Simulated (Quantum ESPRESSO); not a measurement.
# RbLiH2 (invented, alpha-NaFeO2 type): band edges, effective masses and transport, part 2 of 6

How do electrons and holes move in RbLiH2 (invented, alpha-NaFeO2 type)? Find the band edges, their curvature and the transport coefficients against doping.

Quantum ESPRESSO 7.5; DFT PBEsol, scalar-relativistic, plane waves, PseudoDojo norm-conserving pseudopotentials.

So far, gap on the ground-state mesh (eV): step 2 (a first look on a coarse mesh) 2.46.

## 3. Relaxing the structure

Gaps and masses hang on the geometry, which is therefore relaxed at this level first.

The input, relax.in:

```
&control
   calculation = 'vc-relax'
   prefix = 'x'
   outdir = './tmp'
   pseudo_dir = './pseudo'
   tprnfor = .true.
   tstress = .true.
   forc_conv_thr = 2.0d-05
   etot_conv_thr = 1.0d-07
   nstep = 40
/
&system
   ibrav = 0
   nat = 4
   ntyp = 3
   ecutwfc = 74.0
   occupations = 'fixed'
   nbnd = 9
/
&electrons
   conv_thr = 1.0d-11
   mixing_beta = 0.7
   electron_maxstep = 100
/
&ions
/
&cell
   press_conv_thr = 0.1
/
ATOMIC_SPECIES
 Li      6.9400  Li.upf
 Rb     85.4678  Rb.upf
 H       1.0080  H.upf
CELL_PARAMETERS angstrom
     1.796051090    1.036950580    5.865879000
    -1.796051090    1.036950580    5.865879000
     0.000000000   -2.073901160    5.865879000
ATOMIC_POSITIONS crystal
 Li     0.000000000   0.000000000   0.000000000
 Rb     0.500000000   0.500000000   0.500000000
 H      0.250000000   0.250000000   0.250000000
 H      0.750000000   0.750000000   0.750000000
K_POINTS automatic
 9 9 9 0 0 0
```

Launch:

```
$ OMP_NUM_THREADS=1 mpirun -n 4 pw.x -nk 4 -in relax.in > relax.out
```

Output:

```text
[banner, memory and clock lines left out]
Program PWSCF v.7.5

     Message from routine setup:
     using ibrav=0 with symmetry is DISCOURAGED, use correct ibrav instead

     G-vector sticks info

     bravais-lattice index     =            0
     lattice parameter (alat)  =      11.7573  a.u.
     unit-cell volume          =     442.3415 (a.u.)^3
     number of atoms/cell      =            4
     number of atomic types    =            3
     number of electrons       =        14.00
     number of Kohn-Sham states=            9
     kinetic-energy cutoff     =      74.0000  Ry
     charge density cutoff     =     296.0000  Ry
     scf convergence threshold =      1.0E-11
     mixing beta               =       0.7000
     number of iterations used =            8  plain     mixing
     energy convergence thresh.=      1.0E-07
     force convergence thresh. =      2.0E-05
     press convergence thresh. =      1.0E-01
     Exchange-correlation= PBESOL
                           (   1   4  10   8   0   0   0)
     nstep                     =           40

     celldm(1)=  11.757317  celldm(2)=   0.000000  celldm(3)=   0.000000
     celldm(4)=   0.000000  celldm(5)=   0.000000  celldm(6)=   0.000000

     crystal axes: (cart. coord. in units of alat)
               a(1) = (   0.288675   0.166667   0.942809 )
               a(2) = (  -0.288675   0.166667   0.942809 )
               a(3) = (   0.000000  -0.333333   0.942809 )

     reciprocal axes: (cart. coord. in units 2 pi/alat)
               b(1) = (  1.732051  1.000000  0.353553 )
               b(2) = ( -1.732051  1.000000  0.353553 )
               b(3) = (  0.000000 -2.000000  0.353553 )

     PseudoPot. # 1 for Li read from file:
     ./pseudo/Li.upf
     Pseudo is Norm-conserving, Zval =  3.0
     Using radial grid of 1944 points,  4 beta functions with:
                l(1) =   0
                l(2) =   0
                l(3) =   1
                l(4) =   1

     PseudoPot. # 2 for Rb read from file:
     ./pseudo/Rb.upf
     Pseudo is Norm-conserving + core correction, Zval =  9.0
     Using radial grid of 2280 points,  6 beta functions with:
                l(1) =   0
                l(2) =   0
                l(3) =   1
                l(4) =   1
                l(5) =   2
                l(6) =   2

     PseudoPot. # 3 for H  read from file:
     ./pseudo/H.upf
     Pseudo is Norm-conserving, Zval =  1.0
     Using radial grid of 1180 points,  3 beta functions with:
                l(1) =   0
                l(2) =   0
                l(3) =   1

     atomic species   valence    mass     pseudopotential
     Li                3.00     6.94000     Li( 1.00)
     Rb                9.00    85.46780     Rb( 1.00)
     H                 1.00     1.00800     H ( 1.00)

     12 Sym. Ops., with inversion, found

   Cartesian axes

     site n.     atom                  positions (alat units)
         1        Li     tau(   1) = (   0.0000000   0.0000000   0.0000000  )
         2        Rb     tau(   2) = (   0.0000000   0.0000000   1.4142136  )
         3        H      tau(   3) = (   0.0000000   0.0000000   0.7071068  )
         4        H      tau(   4) = (  -0.0000000   0.0000000   2.1213204  )

     number of k points=    85
                       cart. coord. in units 2pi/alat
        k(    1) = (   0.0000000   0.0000000   0.0000000), wk =   0.0027435
        k(    2) = (   0.0000000  -0.2222222   0.0392837), wk =   0.0164609
        k(    3) = (   0.0000000  -0.4444445   0.0785674), wk =   0.0164609
        k(    4) = (   0.0000000  -0.6666667   0.1178511), wk =   0.0164609
        k(    5) = (   0.0000000  -0.8888890   0.1571348), wk =   0.0164609
        k(    6) = (  -0.1924501  -0.1111111   0.0785674), wk =   0.0164609
        k(    7) = (  -0.1924501  -0.3333334   0.1178511), wk =   0.0329218
        k(    8) = (  -0.1924501  -0.5555556   0.1571348), wk =   0.0329218
        k(    9) = (  -0.1924501  -0.7777779   0.1964185), wk =   0.0329218
        k(   10) = (  -0.1924501   1.0000001  -0.1178511), wk =   0.0329218
        k(   11) = (  -0.1924501   0.7777779  -0.0785674), wk =   0.0329218
        k(   12) = (  -0.1924501   0.5555556  -0.0392837), wk =   0.0329218
        k(   13) = (  -0.1924501   0.3333334  -0.0000000), wk =   0.0164609
        k(   14) = (  -0.3849002  -0.2222222   0.1571348), wk =   0.0164609
        k(   15) = (  -0.3849002  -0.4444445   0.1964185), wk =   0.0329218
        k(   16) = (  -0.3849002  -0.6666667   0.2357023), wk =   0.0329218
[...]
Dense  grid:    37933 G-vectors     FFT dimensions: (  72,  72,  72)

     Initial potential from superposition of free atoms

     starting charge      13.9712, renormalised to      14.0000
     Starting wfcs are    9 randomized atomic wfcs

     per-process dynamical memory:    64.4 Mb

     Self-consistent Calculation

     iteration #  1     ecut=    74.00 Ry     beta= 0.70
     Davidson diagonalization with overlap
     ethr =  1.00E-02,  avg # of iterations =  5.2

     total energy              =     -70.64781826 Ry
     estimated scf accuracy    <       0.21708897 Ry

     iteration #  2     ecut=    74.00 Ry     beta= 0.70
     Davidson diagonalization with overlap
     ethr =  1.55E-03,  avg # of iterations =  2.1

     total energy              =     -70.69330509 Ry
     estimated scf accuracy    <       0.00674733 Ry

     iteration #  3     ecut=    74.00 Ry     beta= 0.70
     Davidson diagonalization with overlap
     ethr =  4.82E-05,  avg # of iterations =  6.0

     total energy              =     -70.69483895 Ry
     estimated scf accuracy    <       0.00045440 Ry

     iteration #  4     ecut=    74.00 Ry     beta= 0.70
     Davidson diagonalization with overlap
     ethr =  3.25E-06,  avg # of iterations =  3.9

     total energy              =     -70.69495592 Ry
     estimated scf accuracy    <       0.00005033 Ry

     iteration #  5     ecut=    74.00 Ry     beta= 0.70
     Davidson diagonalization with overlap
     ethr =  3.59E-07,  avg # of iterations =  2.1

     total energy              =     -70.69496558 Ry
     estimated scf accuracy    <       0.00000259 Ry

     iteration #  6     ecut=    74.00 Ry     beta= 0.70
     Davidson diagonalization with overlap
     ethr =  1.85E-08,  avg # of iterations =  2.5

     total energy              =     -70.69496607 Ry
     estimated scf accuracy    <       0.00000015 Ry

     iteration #  7     ecut=    74.00 Ry     beta= 0.70
     Davidson diagonalization with overlap
     ethr =  1.09E-09,  avg # of iterations =  2.9

     total energy              =     -70.69496611 Ry
[...]
c_bands:  1 eigenvalues not converged
     c_bands:  1 eigenvalues not converged
     c_bands:  2 eigenvalues not converged
     c_bands:  1 eigenvalues not converged
     c_bands:  1 eigenvalues not converged
     c_bands:  1 eigenvalues not converged
     c_bands:  2 eigenvalues not converged
     c_bands:  1 eigenvalues not converged
     c_bands:  1 eigenvalues not converged
     c_bands:  1 eigenvalues not converged
[...]
total energy              =     -70.72845466 Ry
[...]
iteration #  4     ecut=    74.00 Ry     beta= 0.70
     Davidson diagonalization with overlap
     ethr =  2.90E-06,  avg # of iterations =  6.2

     total energy              =     -70.72856143 Ry
     estimated scf accuracy    <       0.00002848 Ry

     iteration #  5     ecut=    74.00 Ry     beta= 0.70
     Davidson diagonalization with overlap
     ethr =  2.03E-07,  avg # of iterations =  2.0

     total energy              =     -70.72856493 Ry
     estimated scf accuracy    <       0.00000068 Ry

     iteration #  6     ecut=    74.00 Ry     beta= 0.70
     Davidson diagonalization with overlap
     ethr =  4.85E-09,  avg # of iterations =  3.1

     total energy              =     -70.72856517 Ry
     estimated scf accuracy    <       0.00000004 Ry

     iteration #  7     ecut=    74.00 Ry     beta= 0.70
     Davidson diagonalization with overlap
     ethr =  2.72E-10,  avg # of iterations =  2.5

     total energy              =     -70.72856518 Ry
     estimated scf accuracy    <          2.3E-09 Ry

     iteration #  8     ecut=    74.00 Ry     beta= 0.70
     Davidson diagonalization with overlap
     ethr =  1.62E-11,  avg # of iterations =  2.4

     total energy              =     -70.72856518 Ry
     estimated scf accuracy    <          7.3E-11 Ry

     iteration #  9     ecut=    74.00 Ry     beta= 0.70
     Davidson diagonalization with overlap
     ethr =  5.19E-13,  avg # of iterations =  3.5

     total energy              =     -70.72856518 Ry
     estimated scf accuracy    <          1.3E-11 Ry

     iteration # 10     ecut=    74.00 Ry     beta= 0.70
     Davidson diagonalization with overlap
     ethr =  1.00E-13,  avg # of iterations =  2.1

     total energy              =     -70.72856518 Ry
     estimated scf accuracy    <          3.0E-13 Ry

     iteration # 11     ecut=    74.00 Ry     beta= 0.70
     Davidson diagonalization with overlap
     ethr =  1.00E-13,  avg # of iterations =  1.0

     End of self-consistent calculation

          k = 0.0000 0.0000 0.0000 (  4651 PWs)   bands (ev):

[...]
k = 0.0000-0.6838 0.1146 (  4649 PWs)   bands (ev):

[...]
k = 0.0000-0.9117 0.1527 (  4657 PWs)   bands (ev):

[...]
k =-0.7895 1.3675-0.0000 (  4643 PWs)   bands (ev):

[...]
k = 0.0000-0.2279 0.1527 (  4630 PWs)   bands (ev):

[...]
k = 0.0000-0.4558 0.1909 (  4638 PWs)   bands (ev):

[...]
k = 0.0000-0.6838 0.2291 (  4641 PWs)   bands (ev):

[...]
k =-0.0000 1.1396-0.0764 (  4656 PWs)   bands (ev):

[...]
k =-0.0000 0.9117-0.0382 (  4665 PWs)   bands (ev):

[...]
k =-0.0000 0.6838-0.0000 (  4662 PWs)   bands (ev):

[...]
k =-0.1974 1.2535-0.0382 (  4651 PWs)   bands (ev):

[...]
k =-0.1974 1.0256-0.0000 (  4648 PWs)   bands (ev):

[...]
k =-0.3948 1.3675-0.0000 (  4653 PWs)   bands (ev):

[...]
k =-0.5921-0.3419 0.3437 (  4645 PWs)   bands (ev):

[...]
k = 0.9869 0.1140-0.1909 (  4666 PWs)   bands (ev):

[...]
k = 0.7895 0.4558-0.1909 (  4650 PWs)   bands (ev):

[...]
k = 0.7895 0.2279-0.1527 (  4658 PWs)   bands (ev):

[...]
k = 0.5921 0.3419-0.1146 (  4663 PWs)   bands (ev):

[...]
k =-0.0000-0.0000 0.2291 (  4630 PWs)   bands (ev):

[...]
k = 0.0000-0.2279 0.2673 (  4627 PWs)   bands (ev):

[...]
k = 0.0000-0.4558 0.3055 (  4642 PWs)   bands (ev):

[...]
k =-0.0000 1.3675-0.0000 (  4625 PWs)   bands (ev):

[...]
k =-0.1974-0.1140 0.3055 (  4634 PWs)   bands (ev):

[...]
k =-0.1974-0.3419 0.3437 (  4646 PWs)   bands (ev):

[...]
k =-0.3948-0.2279 0.3819 (  4639 PWs)   bands (ev):

[...]
k =-0.3948 1.5954 0.0764 (  4650 PWs)   bands (ev):

[...]
k =-0.3948 1.3675 0.1146 (  4648 PWs)   bands (ev):

[...]
k =-0.3948 1.1396 0.1527 (  4664 PWs)   bands (ev):

[...]
k = 1.1843 0.6838-0.2291 (  4630 PWs)   bands (ev):

[...]
k = 1.1843 0.4558-0.1909 (  4646 PWs)   bands (ev):

[...]
k = 0.9869 0.5698-0.1527 (  4654 PWs)   bands (ev):

[...]
k =-0.0000-0.0000 0.3437 (  4636 PWs)   bands (ev):

[...]
k = 0.0000-0.2279 0.3819 (  4625 PWs)   bands (ev):

[...]
k =-0.0000 1.5954 0.0764 (  4634 PWs)   bands (ev):

   -41.6835 -23.9972  -8.2167  -8.0657  -7.6069   0.3861   1.6599   6.8530
     8.1272

          k =-0.0000 1.3675 0.1146 (  4635 PWs)   bands (ev):

   -41.6827 -23.9164  -8.7611  -7.9183  -7.7298   0.7439   2.2451   5.9596
     7.1795

          k =-0.1974-0.1140 0.4200 (  4627 PWs)   bands (ev):

   -41.6843 -24.0664  -8.1904  -7.6808  -7.4949   0.1380   1.1252   6.5239
     8.7975

          k =-0.1974 1.7094 0.1146 (  4633 PWs)   bands (ev):

   -41.6838 -24.0183  -8.1055  -8.0406  -7.5966   0.3803   1.4112   7.1659
     7.9599

          k =-0.1974 1.4815 0.1527 (  4643 PWs)   bands (ev):

   -41.6830 -23.9431  -8.5298  -7.9691  -7.7642   0.6739   1.9925   6.7796
     7.6687

          k = 1.3817 0.7977-0.1909 (  4646 PWs)   bands (ev):

   -41.6835 -23.9972  -8.2169  -8.0673  -7.6070   0.4819   1.5389   6.9686
     8.1880

          k =-0.0000-0.0000 0.4582 (  4610 PWs)   bands (ev):

   -41.6845 -24.0934  -8.2394  -7.4494  -7.4494   0.1217   0.8154   6.2353
    10.6409

          k =-0.0000 1.8233 0.1527 (  4625 PWs)   bands (ev):

   -41.6843 -24.0664  -8.1923  -7.6807  -7.4948   0.2661   0.9708   6.6103
     8.7926

     highest occupied, lowest unoccupied level (ev):     2.6858    5.1894

!    total energy              =     -70.72856518 Ry
     estimated scf accuracy    <          9.2E-15 Ry

     The total energy is the sum of the following terms:
     one-electron contribution =     -23.41488956 Ry
     hartree contribution      =      13.54705809 Ry
     xc contribution           =     -18.65389127 Ry
     ewald contribution        =     -42.20684244 Ry

     convergence has been achieved in  11 iterations

     Forces acting on atoms (cartesian axes, Ry/au):

     atom    1 type  1   force =     0.00000000    0.00000000   -0.00000000
     atom    2 type  2   force =     0.00000000    0.00000000    0.00000000
     atom    3 type  3   force =     0.00000000    0.00000000   -0.00000040
     atom    4 type  3   force =    -0.00000000   -0.00000000    0.00000040

     Total force =     0.000001     Total SCF correction =     0.000000

     Computing stress (Cartesian axis) and pressure

          total   stress  (Ry/bohr**3)                   (kbar)     P=       -0.01
  -0.00000037   0.00000000  -0.00000000           -0.05        0.00       -0.00
   0.00000000  -0.00000037  -0.00000000            0.00       -0.05       -0.00
  -0.00000000  -0.00000000   0.00000062           -0.00       -0.00        0.09

     XML data file, charge density, pseudopotentials, collected wavefunctions
```

The job ended after 13 min (4 MPI ranks of Arm Neoverse V1, shared host; peak memory 0.15 GiB; 51 min of CPU time).

The steps of the relaxation:

```
step  energy less that of the first step (eV)  largest force (eV/Å)  volume (Å³)
   1                                   0.0000                1.1282        65.55
   2                                  -0.0647                1.0297        66.45
   3                                  -0.1264                0.9282        67.33
   4                                  -0.2036                0.7866        68.47
   5                                  -0.2912                0.5905        69.92
   6                                  -0.3705                0.3236        71.66
   7                                  -0.3998                0.1063        72.56
   8                                  -0.4079                0.0565        72.14
   9                                  -0.4211                0.0095        70.99
  10                                  -0.4435                0.0500        68.05
  11                                  -0.4556                0.0645        64.35
  12                                  -0.4569                0.0272        64.13
  13                                  -0.4571                0.0014        64.12
  14                                  -0.4571                0.0013        64.12
  15                                  -0.4572                0.0012        64.12
  16                                  -0.4572                0.0010        64.12
  17                                  -0.4572                0.0008        64.11
  18                                  -0.4572                0.0004        64.11
  19                                  -0.4572                0.0000        64.10
  20                                  -0.4572                0.0000        64.10
  21                                  -0.4571                0.0000        64.10
```

```
conventional cell, symmetrised  before   after  change
                         a (Å)   3.592   3.502  -2.5 %
                         b (Å)   3.592   3.502  -2.5 %
                         c (Å)  17.598  18.103  +2.9 %
              volume (Å³/atom)   16.39   16.03  -2.2 %
```

The atoms that moved most (Å, as changes of fractional coordinates times the final cell):

```
atom     dx     dy      dz  length
  H4  0.000  0.000  -0.402   0.402
  H3  0.000  0.000   0.402   0.402
```

Final coordinates:

```cif
data_structure
_symmetry_space_group_name_H-M 'P 1'
_symmetry_Int_Tables_number 1
_cell_length_a 6.3643
_cell_length_b 6.3643
_cell_length_c 6.3643
_cell_angle_alpha 31.943
_cell_angle_beta 31.943
_cell_angle_gamma 31.943
_cell_volume 64.10
loop_
_atom_site_label
_atom_site_type_symbol
_atom_site_fract_x
_atom_site_fract_y
_atom_site_fract_z
_atom_site_occupancy
Li1 Li 0.00000 0.00000 0.00000 1
Rb2 Rb 0.50000 0.50000 0.50000 1
H3 H 0.27220 0.27220 0.27220 1
H4 H 0.72780 0.72780 0.72780 1
```

This step gave:

| Item | Value |
| --- | --- |
| free energy | -962.3112 eV |
| energy per atom | -240.5778 eV |
| volume per atom | 16.03 Å³ |
| pressure | -3.33e-4 GPa |
| gap on the ground-state mesh | 2.504 eV |

The relaxation ends with a largest force of 1.0e-5 eV/Å.

(Part 2 of 6 ends here.)

[Launcher and loader lines and one remark on files are left out of these logs.]

[Logs are printed without paths, hosts, clocks, repeated set-up lines and the standing remarks that a program may print on its own settings, such as how far it seeks lower states.]

[Hosts, paths, dates, database ids (printed as entryN), source tags and the programs' standing remarks are cut or masked in the printed files.]
